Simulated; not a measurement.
# TaC/AlN/NbN: conductance against the thickness of the layer, part 6 of 7

How fast does the current through TaC/AlN/NbN fall with each added layer? The lower electrode is TaC rock salt(001), the upper one NbN rock salt(001); the barrier is AlN zinc blende(001) (Al and Al faces). In the first transport cell, after relaxation, the nearest pair of electrode and barrier is C–Al at 2.80 Å, at a slant, at the lower face and N–Al at 3.28 Å, at a slant, at the upper one. All share a net of side 3.168 Å, which strains the lower electrode by +0.0 %, the upper one by +1.4 % and the barrier by +1.8 %, against typed lattice constants near PBE's. The first steps treat the bulk electrodes alone.

PBE DFT, plane waves, PAW files (the session's first sound run).

So far, transmission at the Fermi level (a spin, zone mean): step 5 (transmission over a wide range of energy) 0.00224; step 6 (conductance on a fine mesh, atomic planes in the barrier 5, gap between the …) 0.0791; step 7 (conductance, atomic planes in the barrier 7, gap between the electrodes 11.76 Å) 0.0223; step 8 (conductance, 57 atoms) 0.00475.

## Step 10: Conductance on a fine mesh, 61 atoms

Level of this step: PBE DFT, plane waves, PAW files; ballistic transmission by layer matching between semi-infinite leads.

System of this step: TaC/AlN/NbN. The cell holds 61 atoms: 12 C, 12 Ta, 7 Al, 18 N and 12 Nb. Cell: a = 3.168 Å, b = 3.168 Å, c = 81.061 Å, α = 90.0°, β = 90.0°, γ = 90.0°. Regions: left electrode, 24 atoms (12 C and 12 Ta); barrier, 13 atoms (7 Al and 6 N); right electrode, 24 atoms (12 N and 12 Nb). Vacuum lies along c.

Barrier layers are added or taken out in the middle, and the relaxed faces stay.

Contents of input.yaml:

```yaml
crystal:
  lattice:
    - [3.168, 0.0, 0.0]
    - [0.0, 3.168, 0.0]
    - [0.0, 0.0, 81.0606264153]
  atoms:
    - { symbol: C, position: [0.5, 0.5, 0.0863551185] }
    - { symbol: Ta, position: [0.0, 0.0, 0.0863551185] }
    - { symbol: C, position: [0.0, 0.0, 0.1139784947] }
    - { symbol: Ta, position: [0.5, 0.5, 0.1139784947] }
    - { symbol: C, position: [0.5, 0.5, 0.1416018709] }
    - { symbol: Ta, position: [0.0, 0.0, 0.1416018709] }
    - { symbol: C, position: [0.0, 0.0, 0.1692252472] }
    - { symbol: Ta, position: [0.5, 0.5, 0.1692252472] }
    - { symbol: C, position: [0.5, 0.5, 0.1968486234] }
    - { symbol: Ta, position: [0.0, 0.0, 0.1968486234] }
    - { symbol: C, position: [0.0, 0.0, 0.2244719996] }
    - { symbol: Ta, position: [0.5, 0.5, 0.2244719996] }
    - { symbol: C, position: [0.5, 0.5, 0.2520953758] }
    - { symbol: Ta, position: [0.0, 0.0, 0.2520953758] }
    - { symbol: C, position: [0.0, 0.0, 0.2797187521] }
    - { symbol: Ta, position: [0.5, 0.5, 0.2797187521] }
    - { symbol: C, position: [0.5, 0.5, 0.3073421283] }
    - { symbol: Ta, position: [0.0, 0.0, 0.3073421283] }
    - { symbol: C, position: [0.0, 0.0, 0.3349655045] }
    - { symbol: Ta, position: [0.5, 0.5, 0.3349655045] }
    - { symbol: C, position: [0.5, 0.5, 0.3625888807] }
    - { symbol: Ta, position: [0.0, 0.0, 0.3625888807] }
    - { symbol: C, position: [0.0, 0.0, 0.3909705249] }
    - { symbol: Ta, position: [0.5, 0.5, 0.3894498907] }
    - { symbol: Al, position: [0.5, 0.0, 0.419424054] }
    - { symbol: "N", position: [0.0, 0.0, 0.4328761328] }
    - { symbol: Al, position: [0.0, 0.5, 0.4460030997] }
    - { symbol: "N", position: [0.5, 0.5, 0.459435226] }
    - { symbol: Al, position: [0.5, 0.0, 0.4726588224] }
    - { symbol: "N", position: [0.0, 0.0, 0.486062257] }
    - { symbol: Al, position: [0.0, 0.5, 0.4992858534] }
    - { symbol: "N", position: [0.5, 0.5, 0.512689288] }
    - { symbol: Al, position: [0.5, 0.0, 0.5259128844] }
    - { symbol: "N", position: [0.0, 0.0, 0.5393163191] }
    - { symbol: Al, position: [0.0, 0.5, 0.5525370335] }
    - { symbol: "N", position: [0.5, 0.5, 0.5659381406] }
    - { symbol: Al, position: [0.5, 0.0, 0.5797094735] }
    - { symbol: "N", position: [0.0, 0.0, 0.6151074183] }
    - { symbol: Nb, position: [0.5, 0.5, 0.6152339055] }
    - { symbol: "N", position: [0.5, 0.5, 0.6419202409] }
    - { symbol: Nb, position: [0.0, 0.0, 0.6419202409] }
    - { symbol: "N", position: [0.0, 0.0, 0.669092705] }
    - { symbol: Nb, position: [0.5, 0.5, 0.669092705] }
    - { symbol: "N", position: [0.5, 0.5, 0.696265169] }
    - { symbol: Nb, position: [0.0, 0.0, 0.696265169] }
    - { symbol: "N", position: [0.0, 0.0, 0.7234376331] }
    - { symbol: Nb, position: [0.5, 0.5, 0.7234376331] }
    - { symbol: "N", position: [0.5, 0.5, 0.7506100971] }
    - { symbol: Nb, position: [0.0, 0.0, 0.7506100971] }
    - { symbol: "N", position: [0.0, 0.0, 0.7777825612] }
    - { symbol: Nb, position: [0.5, 0.5, 0.7777825612] }
    - { symbol: "N", position: [0.5, 0.5, 0.8049550253] }
    - { symbol: Nb, position: [0.0, 0.0, 0.8049550253] }
    - { symbol: "N", position: [0.0, 0.0, 0.8321274893] }
    - { symbol: Nb, position: [0.5, 0.5, 0.8321274893] }
    - { symbol: "N", position: [0.5, 0.5, 0.8592999534] }
    - { symbol: Nb, position: [0.0, 0.0, 0.8592999534] }
    - { symbol: "N", position: [0.0, 0.0, 0.8864724174] }
    - { symbol: Nb, position: [0.5, 0.5, 0.8864724174] }
    - { symbol: "N", position: [0.5, 0.5, 0.9136448815] }
    - { symbol: Nb, position: [0.0, 0.0, 0.9136448815] }
kpoints:
  mp_grid: { grid: [8, 8, 1] }
scf:
  occupations: { method: fermi_dirac, width: 0.1 }
  max_iter: 150
hamiltonian:
  xc: pbe
output:
  transmission:
    kmesh: [26, 26]
    e_range: [-0.26, 0.27]
    de: 0.0375
    leads: [[10, 12], [49, 51]]
```

Launch:

```console
dft run input.yaml --threads 4 --pin off --max-ram 12288MiB --backend cpu --events-out ev --progress --plain --runs-dir out
```

Numbers of over 12 decimals in the logs are rounded to 6 here.

Log:

```text
Engine: dft, aarch64-unknown-linux-gnu
Pseudopotentials: kind: paw
Pseudopotential: C, paw, valence charge 4, recommended cutoff 420 eV (normal), C.paw
Pseudopotential: Ta, paw, valence charge 13, recommended cutoff 420 eV (normal), Ta.paw
Pseudopotential: Al, paw, valence charge 3, recommended cutoff 420 eV (normal), Al.paw
Pseudopotential: N, paw, valence charge 5, recommended cutoff 420 eV (normal), N.paw
Pseudopotential: Nb, paw, valence charge 13, recommended cutoff 420 eV (normal), Nb.paw
Functional definition: PBE
  parameter kappa = 0.804
  parameter beta = 0.066725
  exchange = pbe_x(kappa = kappa, mu = beta*pi^2/3)
  correlation = pbe_c(beta = beta)
Crystal: 61 atoms, lattice volume = 813.543 Å³
Basis set: ecut = 420 eV, 16007 PW (Γ)
Bands: 297, of which v1, the nominal top of the filled ones, is band 236 counted from 1 (235 counted from 0)
Symmetry: 4 space group operations
Space group: Pmm2 (ITA 25), of the structure as read, at distance tolerance 9.3e-5 Å
k-points: 25 of 64
Non-local potential: C, projectors of the file, l = 0: 2, l = 1: 2, l = 2: 1
Non-local potential: Ta, projectors of the file, l = 0: 3, l = 1: 2, l = 2: 2, l = 3: 1
Non-local potential: Al, projectors of the file, l = 0: 2, l = 1: 2, l = 2: 1
Non-local potential: N, projectors of the file, l = 0: 2, l = 1: 2, l = 2: 1
Non-local potential: Nb, projectors of the file, l = 0: 3, l = 1: 2, l = 2: 2, l = 3: 1
PAW form: soft (Blöchl's): semilocal exchange-correlation on the pseudo side does not see the compensation charge
PAW one-centre angular grid: C, 110 points (default); XC on 64 Gauss nodes
PAW one-centre angular grid: Ta, 590 points (default); XC on 64 Gauss nodes
PAW one-centre angular grid: Al, 110 points (default); XC on 64 Gauss nodes
PAW one-centre angular grid: N, 110 points (default); XC on 64 Gauss nodes
PAW one-centre angular grid: Nb, 590 points (default); XC on 64 Gauss nodes
Initial density: superposition of atomic densities (neutral atoms: chi_scale 0, normalization atom), corrected by the library's trained network
Initial wavefunctions: pseudopotential atomic-orbital guess
Functional: x = pbe(κ = 0.804, μ = 0.219515), c = pbe(β = 0.066725)
SCF iter   1: F=—  HF=-187549.019405 eV  |F-HF|=—  |Δ(HF+E_count)|=         —  Δρ=6.30e-3  dr2=5.00e1  ethr=1.77e-3  ⟨swp⟩=7.5  Hψ=34011  notcnv=0  defer=68
preconditioner: auto → LDOS  [metal: Δε(μ)=0.005 eV  Ē_g=8.526 eV  σ=0.100 eV  W_gap=0.01  n_scr=220 (ndim 8)  ℏωp=21.7 eV  f_vac=0.132  D(μ)=23.08/eV (n_scr^D=174)  β→1.0]
SCF iter   2: F=—  HF=-187548.926303 eV  |F-HF|=—  |Δ(HF+E_count)|=   9.31e-2  Δρ=3.82e-3  dr2=3.42e0  ethr=1.77e-3  ⟨swp⟩=2.8  Hψ=10670  notcnv=0  defer=65
[...]
SCF iter   7: F=—  HF=-187548.822514 eV  |F-HF|=—  |Δ(HF+E_count)|=   1.40e-5  Δρ=5.05e-5  dr2=6.12e-5  ethr=1.47e-7  ⟨swp⟩=2.5  Hψ=10828  notcnv=0  defer=64
SCF iter   8: F=—  HF=-187548.823930 eV  |F-HF|=—  |Δ(HF+E_count)|=   1.42e-3  Δρ=2.22e-5  dr2=2.25e-5  ethr=1.30e-8  ⟨swp⟩=3.0  Hψ=12508  notcnv=0  defer=64
SCF iter   9: F=—  HF=-187548.823930 eV  |F-HF|=—  |Δ(HF+E_count)|=   9.27e-8  Δρ=1.19e-5  dr2=7.72e-6  ethr=4.78e-9  ⟨swp⟩=2.3  Hψ=10670  notcnv=0  defer=64
SCF iter  10: F=—  HF=-187548.823929 eV  |F-HF|=—  |Δ(HF+E_count)|=   1.83e-7  Δρ=6.03e-6  dr2=1.71e-6  ethr=1.64e-9  ⟨swp⟩=2.4  Hψ=10851  notcnv=0  defer=64
SCF iter  11: F=—  HF=-187548.823929 eV  |F-HF|=—  |Δ(HF+E_count)|=   4.97e-8  Δρ=2.61e-6  dr2=3.52e-7  ethr=3.62e-10  ⟨swp⟩=2.4  Hψ=10988  notcnv=0  defer=64
SCF iter  12: F=—  HF=-187548.823929 eV  |F-HF|=—  |Δ(HF+E_count)|=   1.27e-8  Δρ=1.29e-6  dr2=1.15e-7  ethr=2.12e-11  ⟨swp⟩=14.2  Hψ=21382  notcnv=0
SCF iter  13: F=-187548.823929 eV  HF=-187548.823929 eV  |F-HF|=2.00e-8  |Δ(HF+E_count)|=   7.33e-9  Δρ=5.82e-7  dr2=2.15e-8  ethr=2.12e-11  ⟨swp⟩=2.4  Hψ=11547  notcnv=0
SCF 1 converged in 13 iterations: F = -187548.823929 eV  dr2 = 2.15e-8
[...]
transmission: 1451 of 14504 steps passed
transmission: 2901 of 14504 steps passed
WARN: the run was ended behind the SCF: a stop after 3848 completed steps of the transmission. The result of record stands; what else was asked for is given out only as far as it was finished by then, or is formed of that. The run will not end as completed
SCF converged after 13 iterations
Free energy (F): -187548.823929 eV
Harris-Foulkes:  -187548.823929 eV  (|F-HF|=2.00e-8)
Internal energy: -187548.052283 eV  (E = F + TS)
E sigma→0 (E₀):  -187548.438106 eV
Entropy (-TS):   -0.771646 eV (-12.650 meV/atom)
Fermi energy:    13.930097 eV
--- Per-component energies (eV) ---
  E_band       = -3161.847465
  E_kinetic    = 12722.765165
  E_local      = -430011.379945  (includes V_loc(G=0)·N_el)
  E_nonlocal   = 2794.470862
  E_hartree    = 210870.928681
  E_xc         = -6686.916508
  E_vxc        = -7327.753207  (∫ρ·V_xc dr)
  E_paw        = -144382.531862  (= ΣΔE_a)
  E_vpaw       = -3081.868482  (= ΣTr[D̂ρ^β])
  E_aug_tail   = 0.003814  (compensation charges beyond the density's cutoff)
  E_ewald      = 167144.607510
  E_smearing   = -0.771646  (= −TS)
  E_closure    = 0.000000  (closes the sum)
  Σ components = -187548.823929   (vs F -187548.823929, Δ=0.00e0)
--- Band table (eV; the first three rows and the last of 25) ---
  k-point 0: bands = [... 232 lower, 12.1971, 12.2894, 12.2919, 12.3872, 12.4273, 12.4825, 12.5038, 12.5184, ... 57 higher]
  k-point 1: bands = [... 232 lower, 12.4071, 12.4764, 12.5581, 12.6214, 12.6498, 12.6517, 12.7251, 12.8213, ... 57 higher]
  k-point 2: bands = [... 232 lower, 13.3536, 13.3706, 13.4084, 13.4327, 13.4895, 13.5263, 13.6393, 13.6552, ... 57 higher]
  k-point 24: bands = [... 232 lower, 13.2703, 13.3566, 13.3598, 13.4110, 13.4403, 13.5726, 14.0488, 14.0980, ... 57 higher]
Error: SIGTERM received: cancelled by the caller after 3848 completed steps of the transmission, in an analysis behind the self-consistent cycle: that cycle's result was reported, and what else the deck asks for behind it is given out only as far as it was finished by then, or is formed of that: a resume of the run directory makes the rest
```

Run time: 13 min. Hardware: 4 threads of Arm Neoverse V1, shared host; peak memory 7.1 GiB.

The run was cut off at the time limit after its SCF cycle had converged; no result of it is taken.

The program's message: “Error: SIGTERM received: cancelled by the caller after 3848 completed steps of the transmission, in an analysis behind the self-consistent cycle: that cycle's result was reported, and what else the de …”

## Step 11: Conductance on a fine mesh, 63 atoms

System of this step: TaC/AlN/NbN. The cell holds 63 atoms: 12 C, 12 Ta, 8 Al, 19 N and 12 Nb. Cell: a = 3.168 Å, b = 3.168 Å, c = 83.219 Å, α = 90.0°, β = 90.0°, γ = 90.0°. Regions: left electrode, 24 atoms (12 C and 12 Ta); barrier, 15 atoms (8 Al and 7 N); right electrode, 24 atoms (12 N and 12 Nb). Vacuum lies along c.

Barrier layers are added or taken out in the middle, and the relaxed faces stay.

Contents of input.yaml:

```yaml
crystal:
  lattice:
    - [3.168, 0.0, 0.0]
    - [0.0, 3.168, 0.0]
    - [0.0, 0.0, 83.2190302309]
  atoms:
    - { symbol: C, position: [0.5, 0.5, 0.0841153758] }
    - { symbol: Ta, position: [0.0, 0.0, 0.0841153758] }
    - { symbol: C, position: [0.0, 0.0, 0.1110223005] }
    - { symbol: Ta, position: [0.5, 0.5, 0.1110223005] }
    - { symbol: C, position: [0.5, 0.5, 0.1379292252] }
    - { symbol: Ta, position: [0.0, 0.0, 0.1379292252] }
    - { symbol: C, position: [0.0, 0.0, 0.1648361499] }
    - { symbol: Ta, position: [0.5, 0.5, 0.1648361499] }
    - { symbol: C, position: [0.5, 0.5, 0.1917430746] }
    - { symbol: Ta, position: [0.0, 0.0, 0.1917430746] }
    - { symbol: C, position: [0.0, 0.0, 0.2186499993] }
    - { symbol: Ta, position: [0.5, 0.5, 0.2186499993] }
    - { symbol: C, position: [0.5, 0.5, 0.245556924] }
    - { symbol: Ta, position: [0.0, 0.0, 0.245556924] }
    - { symbol: C, position: [0.0, 0.0, 0.2724638487] }
    - { symbol: Ta, position: [0.5, 0.5, 0.2724638487] }
    - { symbol: C, position: [0.5, 0.5, 0.2993707734] }
    - { symbol: Ta, position: [0.0, 0.0, 0.2993707734] }
    - { symbol: C, position: [0.0, 0.0, 0.3262776981] }
    - { symbol: Ta, position: [0.5, 0.5, 0.3262776981] }
    - { symbol: C, position: [0.5, 0.5, 0.3531846228] }
    - { symbol: Ta, position: [0.0, 0.0, 0.3531846228] }
    - { symbol: C, position: [0.0, 0.0, 0.3808301487] }
    - { symbol: Ta, position: [0.5, 0.5, 0.3793489543] }
    - { symbol: Al, position: [0.5, 0.0, 0.4085456951] }
    - { symbol: "N", position: [0.0, 0.0, 0.4216488751] }
    - { symbol: Al, position: [0.0, 0.5, 0.4344353755] }
    - { symbol: "N", position: [0.5, 0.5, 0.4475191205] }
    - { symbol: Al, position: [0.5, 0.0, 0.4603997441] }
    - { symbol: "N", position: [0.0, 0.0, 0.4734555416] }
    - { symbol: Al, position: [0.0, 0.5, 0.4863361652] }
    - { symbol: "N", position: [0.5, 0.5, 0.4993919628] }
    - { symbol: Al, position: [0.5, 0.0, 0.5122725864] }
    - { symbol: "N", position: [0.0, 0.0, 0.5253283839] }
    - { symbol: Al, position: [0.0, 0.5, 0.5382090075] }
    - { symbol: "N", position: [0.5, 0.5, 0.551264805] }
    - { symbol: Al, position: [0.5, 0.0, 0.5641426214] }
    - { symbol: "N", position: [0.0, 0.0, 0.5771961518] }
    - { symbol: Al, position: [0.0, 0.5, 0.5906103056] }
    - { symbol: "N", position: [0.5, 0.5, 0.6250901544] }
    - { symbol: Nb, position: [0.0, 0.0, 0.625213361] }
    - { symbol: "N", position: [0.0, 0.0, 0.6512075483] }
    - { symbol: Nb, position: [0.5, 0.5, 0.6512075483] }
    - { symbol: "N", position: [0.5, 0.5, 0.6776752559] }
    - { symbol: Nb, position: [0.0, 0.0, 0.6776752559] }
    - { symbol: "N", position: [0.0, 0.0, 0.7041429635] }
    - { symbol: Nb, position: [0.5, 0.5, 0.7041429635] }
    - { symbol: "N", position: [0.5, 0.5, 0.7306106711] }
    - { symbol: Nb, position: [0.0, 0.0, 0.7306106711] }
    - { symbol: "N", position: [0.0, 0.0, 0.7570783787] }
    - { symbol: Nb, position: [0.5, 0.5, 0.7570783787] }
    - { symbol: "N", position: [0.5, 0.5, 0.7835460863] }
    - { symbol: Nb, position: [0.0, 0.0, 0.7835460863] }
    - { symbol: "N", position: [0.0, 0.0, 0.8100137939] }
    - { symbol: Nb, position: [0.5, 0.5, 0.8100137939] }
    - { symbol: "N", position: [0.5, 0.5, 0.8364815015] }
    - { symbol: Nb, position: [0.0, 0.0, 0.8364815015] }
    - { symbol: "N", position: [0.0, 0.0, 0.862949209] }
    - { symbol: Nb, position: [0.5, 0.5, 0.862949209] }
    - { symbol: "N", position: [0.5, 0.5, 0.8894169166] }
    - { symbol: Nb, position: [0.0, 0.0, 0.8894169166] }
    - { symbol: "N", position: [0.0, 0.0, 0.9158846242] }
    - { symbol: Nb, position: [0.5, 0.5, 0.9158846242] }
kpoints:
  mp_grid: { grid: [8, 8, 1] }
scf:
  occupations: { method: fermi_dirac, width: 0.1 }
  max_iter: 150
hamiltonian:
  xc: pbe
output:
  transmission:
    kmesh: [26, 26]
    e_range: [-0.26, 0.27]
    de: 0.0375
    leads: [[10, 12], [51, 53]]
```

Log:

```text
Engine: dft, aarch64-unknown-linux-gnu
Pseudopotentials: kind: paw
Pseudopotential: C, paw, valence charge 4, recommended cutoff 420 eV (normal), C.paw
Pseudopotential: Ta, paw, valence charge 13, recommended cutoff 420 eV (normal), Ta.paw
Pseudopotential: Al, paw, valence charge 3, recommended cutoff 420 eV (normal), Al.paw
Pseudopotential: N, paw, valence charge 5, recommended cutoff 420 eV (normal), N.paw
Pseudopotential: Nb, paw, valence charge 13, recommended cutoff 420 eV (normal), Nb.paw
Functional definition: PBE
  parameter kappa = 0.804
  parameter beta = 0.066725
  exchange = pbe_x(kappa = kappa, mu = beta*pi^2/3)
  correlation = pbe_c(beta = beta)
Crystal: 63 atoms, lattice volume = 835.205 Å³
Basis set: ecut = 420 eV, 16447 PW (Γ)
Bands: 303, of which v1, the nominal top of the filled ones, is band 240 counted from 1 (239 counted from 0)
Symmetry: 4 space group operations
Space group: Pmm2 (ITA 25), of the structure as read, at distance tolerance 9.4e-5 Å
k-points: 25 of 64
Non-local potential: C, projectors of the file, l = 0: 2, l = 1: 2, l = 2: 1
Non-local potential: Ta, projectors of the file, l = 0: 3, l = 1: 2, l = 2: 2, l = 3: 1
Non-local potential: Al, projectors of the file, l = 0: 2, l = 1: 2, l = 2: 1
Non-local potential: N, projectors of the file, l = 0: 2, l = 1: 2, l = 2: 1
Non-local potential: Nb, projectors of the file, l = 0: 3, l = 1: 2, l = 2: 2, l = 3: 1
PAW form: soft (Blöchl's): semilocal exchange-correlation on the pseudo side does not see the compensation charge
PAW one-centre angular grid: C, 110 points (default); XC on 64 Gauss nodes
PAW one-centre angular grid: Ta, 590 points (default); XC on 64 Gauss nodes
PAW one-centre angular grid: Al, 110 points (default); XC on 64 Gauss nodes
PAW one-centre angular grid: N, 110 points (default); XC on 64 Gauss nodes
PAW one-centre angular grid: Nb, 590 points (default); XC on 64 Gauss nodes
Initial density: superposition of atomic densities (neutral atoms: chi_scale 0, normalization atom), corrected by the library's trained network
Initial wavefunctions: pseudopotential atomic-orbital guess
Functional: x = pbe(κ = 0.804, μ = 0.219515), c = pbe(β = 0.066725)
SCF iter   1: F=—  HF=-188473.225049 eV  |F-HF|=—  |Δ(HF+E_count)|=         —  Δρ=6.20e-3  dr2=5.12e1  ethr=1.77e-3  ⟨swp⟩=8.0  Hψ=35460  notcnv=0  defer=75
preconditioner: auto → LDOS  [metal: Δε(μ)=0.009 eV  Ē_g=8.580 eV  σ=0.100 eV  W_gap=0.02  n_scr=220 (ndim 8)  ℏωp=21.8 eV  f_vac=0.128  D(μ)=23.27/eV (n_scr^D=166)  β→1.0]
SCF iter   2: F=—  HF=-188473.153178 eV  |F-HF|=—  |Δ(HF+E_count)|=   7.19e-2  Δρ=3.95e-3  dr2=3.78e0  ethr=1.77e-3  ⟨swp⟩=3.0  Hψ=11026  notcnv=0  defer=90
SCF iter   3: F=—  HF=-188473.028540 eV  |F-HF|=—  |Δ(HF+E_count)|=   1.25e-1  Δρ=1.23e-3  dr2=1.81e-1  ethr=7.89e-4  ⟨swp⟩=2.7  Hψ=14836  notcnv=0  defer=109
SCF iter   4: F=—  HF=-188473.024847 eV  |F-HF|=—  |Δ(HF+E_count)|=   3.69e-3  Δρ=7.64e-4  dr2=2.76e-2  ethr=3.79e-5  ⟨swp⟩=2.0  Hψ=10826  notcnv=0  defer=100
SCF iter   5: F=—  HF=-188473.022485 eV  |F-HF|=—  |Δ(HF+E_count)|=   2.36e-3  Δρ=2.32e-4  dr2=4.16e-3  ethr=5.77e-6  ⟨swp⟩=2.6  Hψ=11476  notcnv=0  defer=96
SCF iter   6: F=—  HF=-188473.022412 eV  |F-HF|=—  |Δ(HF+E_count)|=   7.34e-5  Δρ=1.27e-4  dr2=1.08e-3  ethr=8.68e-7  ⟨swp⟩=2.6  Hψ=11045  notcnv=0  defer=96
SCF iter   7: F=—  HF=-188473.022403 eV  |F-HF|=—  |Δ(HF+E_count)|=   8.63e-6  Δρ=5.77e-5  dr2=1.03e-4  ethr=2.26e-7  ⟨swp⟩=2.4  Hψ=10831  notcnv=0  defer=96
SCF iter   8: F=—  HF=-188473.022395 eV  |F-HF|=—  |Δ(HF+E_count)|=   7.78e-6  Δρ=2.55e-5  dr2=3.12e-5  ethr=2.15e-8  ⟨swp⟩=3.0  Hψ=11973  notcnv=0  defer=96
SCF iter   9: F=—  HF=-188473.023828 eV  |F-HF|=—  |Δ(HF+E_count)|=   1.43e-3  Δρ=1.43e-5  dr2=1.07e-5  ethr=6.50e-9  ⟨swp⟩=2.4  Hψ=11203  notcnv=0  defer=96
SCF iter  10: F=—  HF=-188473.023827 eV  |F-HF|=—  |Δ(HF+E_count)|=   3.13e-7  Δρ=5.94e-6  dr2=2.19e-6  ethr=2.23e-9  ⟨swp⟩=2.5  Hψ=11001  notcnv=0  defer=96
SCF iter  11: F=—  HF=-188473.023827 eV  |F-HF|=—  |Δ(HF+E_count)|=   9.66e-9  Δρ=2.64e-6  dr2=3.08e-7  ethr=4.58e-10  ⟨swp⟩=2.3  Hψ=11121  notcnv=0  defer=96
```

Run time: 8.3 min. Hardware: 4 threads; peak memory 7.4 GiB.

Residual by cycle:

cycle, log10 residual and a bar from the least value:
```
        1        1.7 ##############################
        2        0.6 ##########################
        3       -0.7 #####################
        4       -1.6 ##################
        5       -2.4 ###############
        6       -3.0 #############
        7       -4.0 #########
        8       -4.5 #######
        9       -5.0 ######
       10       -5.7 ###
       11       -6.5
```

The run was cut off at its time limit.

After 11 cycles the residual stands at 3.1e-7.

[end of part 6 of 7]

[Logs are printed without paths, hosts, clocks, repeated set-up lines and the standing remarks that a program may print on its own settings, such as how far it seeks lower states.]

[Hosts, paths, dates, database ids (printed as entryN), source tags and the programs' standing remarks are cut or masked in the printed files.]
